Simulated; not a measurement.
```cif
data_pb3se2s
_symmetry_space_group_name_H-M 'Immm'
_symmetry_Int_Tables_number 71
_cell_length_a 4.2781
_cell_length_b 6.0501
_cell_length_c 12.8343
_cell_angle_alpha 90.000
_cell_angle_beta 90.000
_cell_angle_gamma 90.000
_cell_volume 332.19
loop_
_atom_site_label
_atom_site_type_symbol
_atom_site_symmetry_multiplicity
_atom_site_Wyckoff_symbol
_atom_site_fract_x
_atom_site_fract_y
_atom_site_fract_z
_atom_site_occupancy
Pb1 Pb 4 i 0.50000 0.50000 0.83984 1
Pb2 Pb 2 a 0.00000 0.00000 0.00000 1
Se1 Se 4 j 0.00000 0.50000 0.66874 1
S1 S 2 d 0.00000 0.50000 0.00000 1
_calc_subject 'Pb3Se2S (Se on 67 % of the S sites, one arrangement): spectral function in the small cell's zone'
_calc_method 'DFT, PBE, plane-wave PAW, default files, scalar-relativistic'
_calc_program 'unnamed code'
_calc_settings_of_one_run 'cutoff 420 eV, 4×4×4 k-mesh, Fermi-Dirac occupations, smearing width 0.02 eV, photon energies (21.2, 60, 400, 1486.7, 5950) eV, gaussian fwhm 0.2 eV, lorentzian fwhm at zero 0.1 eV, lorentzian slope 0.08 eV per eV, sample temperature 300 K, light unpolarised, analyser angle 54.7 deg from the beam (unpolarised) or the polarisation (linear), emission gaussian fwhm 0.3 eV, DOS method Gaussian, spectral half width 0.08 eV, supercell matrix ([-2, 0, 1], [1, 0, 1], [0, 2, -1]), paw'
_calc_cost '3 runs, 3.5 min in all on 8 threads of Arm Neoverse N1, shared host (the runs of this entry)'
_calc_notes 'The structure was built from a prototype and need not be the compound’s stable phase. The program’s warnings: gradients without spin orbit. At 1486.7 eV the valence spectrum has its highest listed peaks within 13 eV at 0.9 eV (Se 4p), 2.0 eV (Se 4p), 2.7 eV (Se 4p), 8.2 eV (Pb 6s) and 12.5 eV (mixed, Se 4s leading), and the deeper Pb 5d line at 16.9 eV is higher still (without the spin–orbit splitting that a measurement shows). Spin–orbit coupling is left out, which matters for the heavy atoms here. Semilocal Kohn–Sham gaps are too small.'
_calc_least_gap_of_the_main_run_on_its_meshes_and_path '0.28 eV'
_calc_valence_top_among_the_solved_points '0.00 eV, weight 0.96 at (0.00, 0.50, 0.00) of the small cell's zone'
_calc_conduction_bottom_among_the_solved_points '0.28 eV, weight 0.98 at (0.50, 0.50, 0.50) of the small cell's zone'
_calc_weight_of_the_stored_levels_near_the_edges_6_ev_each_way_at_most_held_by_levels_of_under_half_a_state '13 %, in 5.5 levels a point'
_calc_strongest_listed_peak_within_13_ev_of_the_zero_at_1486p7_ev '12.5 eV binding, led by Se 4s'
_calc_strongest_listed_peak_within_13_ev_of_the_zero_at_21p2_ev '2.7 eV binding, mostly Se 4p'
```

[Logs are printed without paths, hosts, clocks, repeated set-up lines and the standing remarks that a program may print on its own settings, such as how far it seeks lower states.]

[Hosts, paths, dates, database ids (printed as entryN), source tags and the programs' standing remarks are cut or masked in the printed files.]

[Maps of the electrostatic potential energy from the program leave out the sawtooth potential of an applied field or a dipole correction, so their vacuum need not be flat; work functions include it.]
